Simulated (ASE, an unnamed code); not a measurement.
# 1T-ZrS2 zigzag nanoribbon, bare edges, Se on S sites (96 atoms): a single point

What does DFT give for 1T-ZrS2 zigzag nanoribbon, bare edges, Se on S sites (96 atoms) as built?

Main program and level: unnamed code; Kohn-Sham DFT, PBE, PAW (set soft_2, large core), localised support functions (medium).

### Step 1. Starting point

The cell holds 96 atoms: 32 Zr, 56 S and 8 Se. Cell: a = 58.560 Å, b = 15.283 Å, c = 12.920 Å, α = 90.0°, β = 90.0°, γ = 90.0°. It derives from ZrS2 (1T-ZrS2) and ZrSe2. 1T-ZrS2 (a = 3.66 Å), rectangular cell with x along the zigzag direction; strip nominally 6 Å wide, 16 periods, 10 Å of vacuum, 8 of 64 S replaced by Se at random; not relaxed, displaced by a Gaussian of 0.02 Å. Vacuum lies along b and c. The structure repeats along a.

Before any run, some limits are plain. Beside vacuum, support functions can miss their usual error bounds without a warning. The main run has no spin polarisation, so any moments at edges, vacancies or dangling bonds can't form in it. Only the Γ point is sampled, in a cell whose periodic width is 59 Å.

### Step 2. Support functions medium

The electrons are solved once, with the atoms held.

Contents of input.yaml:

```yaml
crystal:
  lattice:
    - [58.56, 0.0, 0.0]
    - [0.0, 15.28275, 0.0]
    - [0.0, 0.0, 12.92]
  atoms:
    - { symbol: Zr, position: [0.9998, 0.32731, 0.50084] }
    - { symbol: S, position: [0.00046, 0.46344, 0.61144] }
    - { symbol: Se, position: [0.03097, 0.39683, 0.38374] }
    - { symbol: Zr, position: [0.03134, 0.53582, 0.49847] }
    - { symbol: S, position: [0.03111, 0.67496, 0.61267] }
    - { symbol: S, position: [0.99982, 0.60632, 0.3841] }
    - { symbol: Zr, position: [0.06243, 0.32869, 0.49832] }
    - { symbol: S, position: [0.06308, 0.46504, 0.61362] }
    - { symbol: S, position: [0.09374, 0.39617, 0.38624] }
    - { symbol: Zr, position: [0.09369, 0.53536, 0.50099] }
    - { symbol: S, position: [0.09373, 0.67539, 0.61653] }
    - { symbol: S, position: [0.06232, 0.60386, 0.38663] }
    - { symbol: Zr, position: [0.12467, 0.32741, 0.50022] }
    - { symbol: Se, position: [0.12491, 0.4645, 0.61367] }
    - { symbol: S, position: [0.15636, 0.39451, 0.38659] }
    - { symbol: Zr, position: [0.15691, 0.53543, 0.50042] }
    - { symbol: S, position: [0.15615, 0.67396, 0.61353] }
    - { symbol: S, position: [0.12531, 0.60346, 0.38793] }
    - { symbol: Zr, position: [0.18784, 0.32856, 0.50008] }
    - { symbol: S, position: [0.18796, 0.46753, 0.61351] }
    - { symbol: Se, position: [0.21873, 0.39575, 0.38987] }
    - { symbol: Zr, position: [0.21876, 0.53477, 0.49943] }
    - { symbol: S, position: [0.21941, 0.67206, 0.61641] }
    - { symbol: S, position: [0.18856, 0.60144, 0.3868] }
    - { symbol: Zr, position: [0.25019, 0.32944, 0.50149] }
    - { symbol: S, position: [0.24977, 0.46542, 0.61186] }
    - { symbol: S, position: [0.28095, 0.39697, 0.38486] }
    - { symbol: Zr, position: [0.28192, 0.53398, 0.4992] }
    - { symbol: S, position: [0.28035, 0.67292, 0.61373] }
    - { symbol: S, position: [0.25, 0.60515, 0.38667] }
    - { symbol: Zr, position: [0.31215, 0.32803, 0.49766] }
    - { symbol: S, position: [0.31211, 0.46838, 0.61251] }
    - { symbol: S, position: [0.34367, 0.3958, 0.38858] }
    - { symbol: Zr, position: [0.34366, 0.53413, 0.50309] }
    - { symbol: S, position: [0.34366, 0.67277, 0.61434] }
    - { symbol: S, position: [0.3127, 0.60291, 0.38791] }
    - { symbol: Zr, position: [0.37484, 0.32771, 0.50119] }
    - { symbol: S, position: [0.37536, 0.46509, 0.61383] }
    - { symbol: S, position: [0.40608, 0.39592, 0.38772] }
    - { symbol: Zr, position: [0.40676, 0.53413, 0.49945] }
    - { symbol: S, position: [0.40654, 0.67462, 0.61434] }
    - { symbol: S, position: [0.3752, 0.6033, 0.38513] }
    - { symbol: Zr, position: [0.43779, 0.32592, 0.49956] }
    - { symbol: S, position: [0.43739, 0.46534, 0.6117] }
    - { symbol: S, position: [0.4689, 0.39482, 0.38782] }
    - { symbol: Zr, position: [0.46844, 0.53567, 0.49822] }
    - { symbol: S, position: [0.46841, 0.67251, 0.61014] }
    - { symbol: S, position: [0.43793, 0.60213, 0.3873] }
    - { symbol: Zr, position: [0.5003, 0.32729, 0.50057] }
    - { symbol: Se, position: [0.49994, 0.46528, 0.61268] }
    - { symbol: S, position: [0.53131, 0.39735, 0.3866] }
    - { symbol: Zr, position: [0.53097, 0.53261, 0.50083] }
    - { symbol: S, position: [0.53153, 0.67338, 0.61225] }
    - { symbol: S, position: [0.49967, 0.60462, 0.388] }
    - { symbol: Zr, position: [0.56323, 0.32767, 0.5019] }
    - { symbol: S, position: [0.56228, 0.46495, 0.61176] }
    - { symbol: S, position: [0.59393, 0.39776, 0.38787] }
    - { symbol: Zr, position: [0.59445, 0.53406, 0.49896] }
    - { symbol: S, position: [0.5933, 0.67259, 0.61532] }
    - { symbol: S, position: [0.56227, 0.60432, 0.38619] }
    - { symbol: Zr, position: [0.625, 0.32647, 0.50154] }
    - { symbol: S, position: [0.62493, 0.46619, 0.61138] }
    - { symbol: Se, position: [0.65693, 0.39511, 0.386] }
    - { symbol: Zr, position: [0.65596, 0.53535, 0.50096] }
    - { symbol: S, position: [0.65633, 0.67378, 0.61171] }
    - { symbol: Se, position: [0.62495, 0.60321, 0.38801] }
    - { symbol: Zr, position: [0.68723, 0.32964, 0.50017] }
    - { symbol: S, position: [0.68769, 0.46483, 0.61112] }
    - { symbol: S, position: [0.71863, 0.39645, 0.38938] }
    - { symbol: Zr, position: [0.71841, 0.53531, 0.4986] }
    - { symbol: S, position: [0.71914, 0.67463, 0.61618] }
    - { symbol: S, position: [0.68722, 0.6024, 0.38536] }
    - { symbol: Zr, position: [0.7505, 0.32607, 0.49802] }
    - { symbol: S, position: [0.75016, 0.46564, 0.61381] }
    - { symbol: S, position: [0.7814, 0.39652, 0.38676] }
    - { symbol: Zr, position: [0.78164, 0.53486, 0.49993] }
    - { symbol: S, position: [0.78063, 0.67397, 0.61126] }
    - { symbol: S, position: [0.74952, 0.60447, 0.38567] }
    [... 12 atom lines left out ...]
    - { symbol: Zr, position: [0.93712, 0.32669, 0.50081] }
    - { symbol: S, position: [0.93801, 0.46555, 0.6131] }
    - { symbol: S, position: [0.96857, 0.3956, 0.38507] }
    - { symbol: Zr, position: [0.96895, 0.53386, 0.49878] }
    - { symbol: S, position: [0.9694, 0.67357, 0.61289] }
    - { symbol: S, position: [0.9381, 0.60295, 0.38921] }
kpoints:
  mp_grid: { grid: [1, 1, 1] }
hamiltonian:
  xc: pbe
  pseudopotentials: { kind: paw, core: large }
scf:
  occupations: { method: gaussian, width: 0.025 }
  eigensolver: { kind: { support_functions: { accuracy: medium } } }
  mixing: { beta: 0.2 }
  max_iter: 150
output:
  forces: true
  eigenvalues: true
```

The run is started by

```bash
$ dft run input.yaml --threads 8 --pin off --max-ram 15872MiB --backend cpu --events-out ev --progress --plain --runs-dir out
```

Numbers of over 12 decimals in the logs are rounded to 6 here.

The program printed:

```text
Warning: scf.eigensolver.kind.support_functions: disabling space-group detection — the functions' gradient is summed over unrotated k-points, so no spatial operation reduces the k-mesh or symmetrises the density; time reversal is kept, so that k and −k are solved as one point where they differ and the mesh holds both, and exact exchange and, on two spinor components, a DFT+U term hold to it where the run has them: [...]
settings of this run that can trade accuracy for cost: scf.eigensolver.kind.support_functions [...]
Engine: dft, aarch64-unknown-linux-gnu
Pseudopotentials: kind: paw
Pseudopotential: Zr, paw, valence charge 12, recommended cutoff 420 eV (normal), Zr.paw
Pseudopotential: S, paw, valence charge 6, recommended cutoff 420 eV (normal), S.paw
Pseudopotential: Se, paw, valence charge 6, recommended cutoff 420 eV (normal), Se.paw#standard-large-core
Functional definition: PBE
  parameter kappa = 0.804
  parameter beta = 0.066725
  exchange = pbe_x(kappa = kappa, mu = beta*pi^2/3)
  correlation = pbe_c(beta = beta)
Crystal: 96 atoms, lattice volume = 11562.855 Å³
Basis set: ecut = 420 eV, 226139 PW (Γ), exchange–correlation on 800×216×180 points (8 copies of the dense FFT grid, shifted against one another)
Bands: 461, of which v1, the nominal top of the filled ones, is band 384 counted from 1 (383 counted from 0)
Symmetry: 1 space group operations
k-points: 1
Non-local potential: Zr, projectors of the file, l = 0: 3, l = 1: 2, l = 2: 2, l = 3: 2
Non-local potential: S, projectors of the file, l = 0: 2, l = 1: 2, l = 2: 2
Non-local potential: Se, projectors of the file, l = 0: 2, l = 1: 2, l = 2: 2
PAW form: soft (Blöchl's): semilocal exchange-correlation on the pseudo side does not see the compensation charge
PAW one-centre angular grid: Zr, 590 points (default); XC on 64 Gauss nodes
PAW one-centre angular grid: S, 110 points (default); XC on 64 Gauss nodes
PAW one-centre angular grid: Se, 110 points (default); XC on 64 Gauss nodes
Initial density: superposition of atomic densities (neutral atoms: chi_scale 0, normalization atom)
Initial wavefunctions: pseudopotential atomic-orbital guess
Functional: x = pbe(κ = 0.804, μ = 0.219515), c = pbe(β = 0.066725)
SCF iter   1: F=—  HF=-205110.731458 eV  |F-HF|=—  |Δ(HF+E_count)|=         —  Δρ=2.66e-2  dr2=5.67e2  ethr=1.00e-1
preconditioner: auto → Resta (q_TF=auto, 1.736 Å⁻¹)  ε∞=5.5  [insulator: Δε(μ)=1.474 eV  Ē_g=7.342 eV  σ=0.025 eV  W_gap=1.00  n_scr=1038 (ndim 8)  ℏωp=7.8 eV  f_vac=0.689  D(μ)=0.00/eV (n_scr^D=0)  ε∞_Penn≈2.1  vacuum switching on, ρ_ref=9.8e-4 e/Å³]
SCF iter   2: F=—  HF=-205084.961913 eV  |F-HF|=—  |Δ(HF+E_count)|=    2.58e1  Δρ=1.84e-2  dr2=1.29e2  ethr=7.39e-2
[...]
SCF iter  35: F=—  HF=-205065.734637 eV  |F-HF|=—  |Δ(HF+E_count)|=   2.57e-3  Δρ=6.89e-6  dr2=1.93e-5  ethr=2.16e-8  κ⁻¹=1.1e-5(r=7)
SCF iter  36: F=—  HF=-205065.734975 eV  |F-HF|=—  |Δ(HF+E_count)|=   3.38e-4  Δρ=5.28e-6  dr2=1.07e-5  ethr=2.51e-9  κ⁻¹=3.2e-4(r=7)
SCF iter  37: F=—  HF=-205065.735147 eV  |F-HF|=—  |Δ(HF+E_count)|=   1.72e-4  Δρ=3.69e-6  dr2=5.84e-6  ethr=1.39e-9  κ⁻¹=4.2e-5(r=7)
SCF iter  38: F=—  HF=-205065.735312 eV  |F-HF|=—  |Δ(HF+E_count)|=   1.65e-4  Δρ=2.47e-6  dr2=2.81e-6  ethr=7.61e-10  κ⁻¹=6.9e-6(r=7)
SCF iter  39: F=-205065.735449 eV  HF=-205065.735366 eV  |F-HF|=8.29e-5  |Δ(HF+E_count)|=   5.48e-5  Δρ=2.08e-6  dr2=1.65e-6  ethr=3.65e-10
SCF 1 converged in 39 iterations: F = -205065.736729 eV  dr2 = 1.65e-6
[...]
SCF converged after 39 iterations
Stability not checked: this state was not tested for a lower state beside it, because the mixer in use, unlike msr1, does not test its closes by its own steps (another_mixer; see scf.mixing.algorithm and scf.lower_state_search)
Free energy (F): -205065.736729 eV
Harris-Foulkes:  -205065.736646 eV  (|F-HF|=8.29e-5)
Internal energy: -205065.696278 eV  (E = F + TS)
E sigma→0 (E₀):  -205065.716503 eV
Entropy (-TS):   -0.040451 eV (-0.421 meV/atom)
Fermi energy:    -2.596353 eV
--- Per-component energies (eV) ---
  E_band       = -12860.338069
  E_kinetic    = 17269.723999
  E_local      = -194242.565822  (includes V_loc(G=0)·N_el)
  E_nonlocal   = 4573.982866
  E_softening  = 0.000110  (part of E_nonlocal)
  E_grid_corr  = -0.003178  (part of E_nonlocal)
  E_hartree    = 86984.172989
  E_xc         = -12041.521250
  E_vxc        = -11527.482937  (∫ρ·V_xc dr)
  E_paw        = -145768.228181  (= ΣΔE_a)
  E_vpaw       = -2902.250449  (= ΣTr[D̂ρ^β])
  E_aug_tail   = 0.000875  (compensation charges beyond the density's cutoff)
  E_ewald      = 38158.739525
  E_smearing   = -0.040451  (= −TS)
  E_closure    = -0.000000  (closes the sum)
  E_support_correction = -0.001280  (second-order, or where that is not computed along the SCF)
  E_support_correction_error = 1.3e-4  (of E_support_correction; not in F)
  Σ components = -205065.736729   (vs F -205065.736729, Δ=0.00e0)
--- Forces (eV/Å), atoms counted from 1 ---
  atom   1  Zr    -0.51562142     2.28370026     0.31474159
  atom   2  S     -0.07946823    -2.12200064     0.13316489
  atom   3  Se    -0.03887372    -1.68137667    -1.21560475
  atom   4  Zr     0.03014207     3.93082983    -0.06528951
  atom   5  S     -0.02793393    -1.06967952    -0.57791747
  atom   6  S      0.15661417    -1.11324478     1.06838288
  atom   7  Zr     0.59446245     2.27179110     0.55670427
  atom   8  S     -0.35142691    -2.17564400    -0.07604500
[...]
atom  13  Zr     0.04761703     1.96778194    -0.72385418
  atom  14  Se     0.20556959    -2.09351183     1.79620082
[...]
atom  95  S      0.11805910    -1.09218147    -0.64847064
  atom  96  S     -0.11734315    -0.75898779     0.68945844
  max |Σ_I F_I| component: 9.67e-4 eV/Å
--- Band table (eV) ---
  k-point 0: bands = ["-52.8879", "-52.8854", "-52.8782", "-52.8712", [... 386 levels ...], "-2.4895", "-2.4877", "-2.4791", "-2.4723", "-2.4485", "-2.4476", "-2.4106", "-2.3742", "-2.3654", "-2.3310", "-2.3267", "-2.3200"]
settings of this run that can trade accuracy for cost: scf.eigensolver.kind.support_functions [...]
```

Run time: 6.6 min. Hardware: 8 threads of Arm Neoverse V2, shared host; peak memory 10 GiB.

The program notes that the band table was not solved further than the SCF left it, potentials were chosen by core size and it switched symmetry off. Further notices: vacuum switching off with vacuum.

The run gave:

- free energy: -205065.7367 eV
- free energy per atom: -2136.1014 eV/atom
- SCF cycles: 39
- r.m.s. force component: 1.336 eV/Å
- longest force: 4.371 eV/Å
- Fermi energy: -2.596 eV
- levels partly filled by over 2 per cent: 5

Neighbours are counted within 3.28 Å (S-Zr), 3.45 Å (Zr-Se).

Length of the force by element and coordination:

| element | coordination | atoms | mean length of the force (eV/Å) | spread | least | most |
| --- | --- | --- | --- | --- | --- | --- |
| S | all | 56 | 1.63 | 0.486 | 0.980 | 2.60 |
| S | 1 | 16 | 1.21 | 0.101 | 1.01 | 1.42 |
| S | 2 | 14 | 1.24 | 0.161 | 0.980 | 1.55 |
| S | 3 | 26 | 2.10 | 0.288 | 1.66 | 2.60 |
| Se | all | 8 | 2.09 | 0.807 | 0.757 | 3.10 |
| Se | 2 | 2 | 0.799 | 0.0426 | 0.757 | 0.842 |
| Se | 3 | 6 | 2.52 | 0.357 | 2.08 | 3.10 |
| Zr | all | 32 | 3.05 | 0.643 | 2.04 | 4.37 |
| Zr | 3 | 16 | 2.52 | 0.280 | 2.04 | 3.05 |
| Zr | 6 | 16 | 3.58 | 0.432 | 2.79 | 4.37 |

The levels nearest the highest filled one (over half full), pooled over k-points and spins:

| level less the highest filled one (eV) | occupation |
| --- | --- |
| -0.0481 | 2.00 |
| -0.0426 | 2.00 |
| -0.0257 | 1.94 |
| -0.0234 | 1.92 |
| -0.0178 | 1.85 |
| 0 | 1.33 |
| 0.0095 | 0.913 |
| 0.0444 | 0.037 |
| 0.0496 | 0.017 |
| 0.0596 | 0.003 |
| 0.0951 | 0 |
| 0.0956 | 0 |

Forces differ by site in this geometry: Zr atoms with 6 neighbours bear 3.6 eV/Å on average, against 2.5 eV/Å for those with 3.

### Step 3. Distances and neighbours

Bonds and neighbours are counted at the geometry of the runs.

Normalised to the volume that the atoms fill. Pair distribution functions g(r), in bins of 0.2 Å:

| r (Å) | total | S-S | S-Zr | S-Se | Zr-Zr | Zr-Se | Se-Se |
| --- | --- | --- | --- | --- | --- | --- | --- |
| 2.50 | 3.52 | 0.00 | 7.65 | 0.00 | 0.00 | 9.75 | 0.00 |
| 2.70 | 0.54 | 0.00 | 1.18 | 0.00 | 0.00 | 1.46 | 0.00 |
| 2.90 | 0.00 | 0.00 | 0.00 | 0.00 | 0.00 | 0.00 | 0.00 |
| 3.10 | 0.00 | 0.00 | 0.00 | 0.00 | 0.00 | 0.00 | 0.00 |
| 3.30 | 0.00 | 0.00 | 0.00 | 0.00 | 0.00 | 0.00 | 0.00 |
| 3.50 | 0.51 | 1.11 | 0.00 | 1.35 | 0.00 | 0.00 | 0.00 |
| 3.70 | 3.29 | 5.37 | 0.00 | 5.89 | 8.01 | 0.00 | 1.98 |
| 3.90 | 0.00 | 0.00 | 0.00 | 0.00 | 0.00 | 0.00 | 0.00 |
| 4.10 | 0.00 | 0.00 | 0.00 | 0.00 | 0.00 | 0.00 | 0.00 |
| 4.30 | 0.01 | 0.00 | 0.00 | 0.00 | 0.00 | 0.17 | 0.00 |
| 4.50 | 1.03 | 0.00 | 2.34 | 0.00 | 0.00 | 2.18 | 0.00 |
| 4.70 | 0.00 | 0.00 | 0.00 | 0.00 | 0.00 | 0.00 | 0.00 |
| 4.90 | 0.00 | 0.00 | 0.00 | 0.00 | 0.00 | 0.00 | 0.00 |
| 5.10 | 0.32 | 0.71 | 0.00 | 0.86 | 0.00 | 0.00 | 0.00 |
| 5.30 | 0.01 | 0.04 | 0.00 | 0.00 | 0.00 | 0.00 | 0.00 |
| 5.50 | 0.00 | 0.00 | 0.00 | 0.00 | 0.00 | 0.00 | 0.00 |
| 5.70 | 0.71 | 0.00 | 1.59 | 0.00 | 0.00 | 1.72 | 0.00 |
| 5.90 | 0.18 | 0.00 | 0.41 | 0.00 | 0.00 | 0.30 | 0.00 |
| 6.10 | 0.00 | 0.00 | 0.00 | 0.00 | 0.00 | 0.00 | 0.00 |
| 6.30 | 0.89 | 1.65 | 0.00 | 1.63 | 1.33 | 0.00 | 2.03 |
| 6.50 | 0.01 | 0.03 | 0.00 | 0.00 | 0.00 | 0.00 | 0.00 |
| 6.70 | 0.00 | 0.00 | 0.00 | 0.00 | 0.00 | 0.00 | 0.00 |
| 6.90 | 0.00 | 0.00 | 0.00 | 0.00 | 0.00 | 0.00 | 0.00 |
| 7.10 | 0.00 | 0.00 | 0.00 | 0.00 | 0.00 | 0.00 | 0.00 |
| 7.30 | 0.33 | 0.50 | 0.00 | 0.50 | 1.00 | 0.00 | 0.50 |
| 7.50 | 0.00 | 0.00 | 0.00 | 0.00 | 0.00 | 0.00 | 0.00 |
| 7.70 | 0.36 | 0.00 | 0.84 | 0.00 | 0.00 | 0.56 | 0.00 |
| 7.90 | 0.04 | 0.00 | 0.09 | 0.00 | 0.00 | 0.11 | 0.00 |

Bonds by pair of elements; cutoffs follow the first minimum of g(r), held within bounds set by covalent radii, and pairs that aren't listed don't count as bonded:

| pair A-B | cutoff (Å) | bonds | mean length (Å) | spread (Å) | shortest (Å) | B about A | A about B |
| --- | --- | --- | --- | --- | --- | --- | --- |
| S-Zr | 3.28 | 122 | 2.57 | 0.026 | 2.50 | 2.18 | 3.81 |
| Zr-Se | 3.45 | 22 | 2.56 | 0.031 | 2.52 | 0.688 | 2.75 |

How many atoms have how many bonded neighbours:

| element | mean | 1 | 2 | 3 | 6 |
| --- | --- | --- | --- | --- | --- |
| S | 2.18 | 16 | 14 | 26 | 0 |
| Se | 2.75 | 0 | 2 | 6 | 0 |
| Zr | 4.5 | 0 | 0 | 16 | 16 |

Bond angles (no mean is given where the spread exceeds 20°):

| angle | count | mean (°) | spread (°) |
| --- | --- | --- | --- |
| S-Zr-S | 209 | - | - |
| Zr-S-Zr | 92 | 90.9 | 0.8 |
| S-Zr-Se | 78 | - | - |
| Zr-Se-Zr | 20 | 90.9 | 0.8 |
| Se-Zr-Se | 1 | 91.4 | 0 |

Bond length by coordination (bonds to H left out):

| element | coordination | atoms | mean bond length (Å) |
| --- | --- | --- | --- |
| S | 1 | 16 | 2.58 |
| S | 2 | 14 | 2.57 |
| S | 3 | 26 | 2.57 |
| Se | 2 | 2 | 2.55 |
| Se | 3 | 6 | 2.57 |
| Zr | 3 | 16 | 2.57 |
| Zr | 6 | 16 | 2.57 |

Counting bonds as in the table, 46 % of S atoms have 3, 75 % of Se atoms have 3 and 50 % of Zr atoms have 3 and as many 6 bonded neighbours.

Local excerpt of 11 atoms (numbers count through the whole input) about Zr52, which bears the longest force; x, y, z are measured from there.

| atom | x | y | z | distance (Å) | bonds | Fx | Fy | Fz (eV/Å) |
| --- | --- | --- | --- | --- | --- | --- | --- | --- |
| Zr52 | 0.00 | 0.00 | 0.00 | 0.00 | 6 | 0.98 | 3.97 | -1.54 |
| Se50 | -1.82 | -1.03 | 1.45 | 2.54 | 3 | -0.26 | -2.25 | 2.12 |
| S51 | 0.02 | -2.07 | -1.48 | 2.54 | 3 | 0.10 | -1.91 | 0.34 |
| S56 | 1.83 | -1.03 | 1.43 | 2.55 | 3 | 0.23 | -2.26 | 0.21 |
| S54 | -1.83 | 1.10 | -1.46 | 2.59 | 2 | 0.13 | -0.86 | 0.88 |
| S53 | 0.03 | 2.15 | 1.44 | 2.59 | 1 | 0.09 | -1.09 | -0.59 |
| S60 | 1.83 | 1.10 | -1.48 | 2.60 | 2 | 0.04 | -0.98 | 0.98 |
| Zr49 | -1.80 | -3.14 | 0.00 | 3.62 | 3 | 0.03 | 1.90 | -0.73 |
| Zr55 | 1.89 | -3.13 | 0.01 | 3.66 | 3 | -0.10 | 2.68 | -0.07 |
| Zr46 | -3.66 | 0.05 | -0.03 | 3.66 | 6 | -0.48 | 3.28 | -1.11 |
| Zr58 | 3.72 | 0.02 | -0.02 | 3.72 | 6 | -1.41 | 2.83 | 0.15 |

The column of bonds counts only the pairs S-Zr within 3.28 Å, Zr-Se within 3.45 Å; other neighbours, such as metal atoms beside each other in a compound, aren't counted, and periodic images can show an atom twice.

### Step 4. Outcome

| Item | Value |
| --- | --- |
| free energy per atom | -2136.1014 eV/atom |
| r.m.s. force component | 1.336 eV/Å |
| wall time of the 1 DFT run | 6.6 min |

In words: 5 levels are partly filled, by over 2 % (at Γ alone): no clear gap opens at this level. Levels of broken or missing bonds inside a gap of the host would look the same. Forces differ by site in this geometry: Zr atoms with 6 neighbours bear 3.6 eV/Å on average, against 2.5 eV/Å for those with 3. Counting bonds as in the table, 46 % of S atoms have 3, 75 % of Se atoms have 3 and 50 % of Zr atoms have 3 and as many 6 bonded neighbours.

What to keep in mind: The geometry was built by rule, was displaced at random and isn't relaxed at this level: its force components are 1.3 eV/Å r.m.s.

[Logs are printed without paths, hosts, clocks, repeated set-up lines and the standing remarks that a program may print on its own settings, such as how far it seeks lower states.]

[Hosts, paths, dates, database ids (printed as entryN), source tags and the programs' standing remarks are cut or masked in the printed files.]
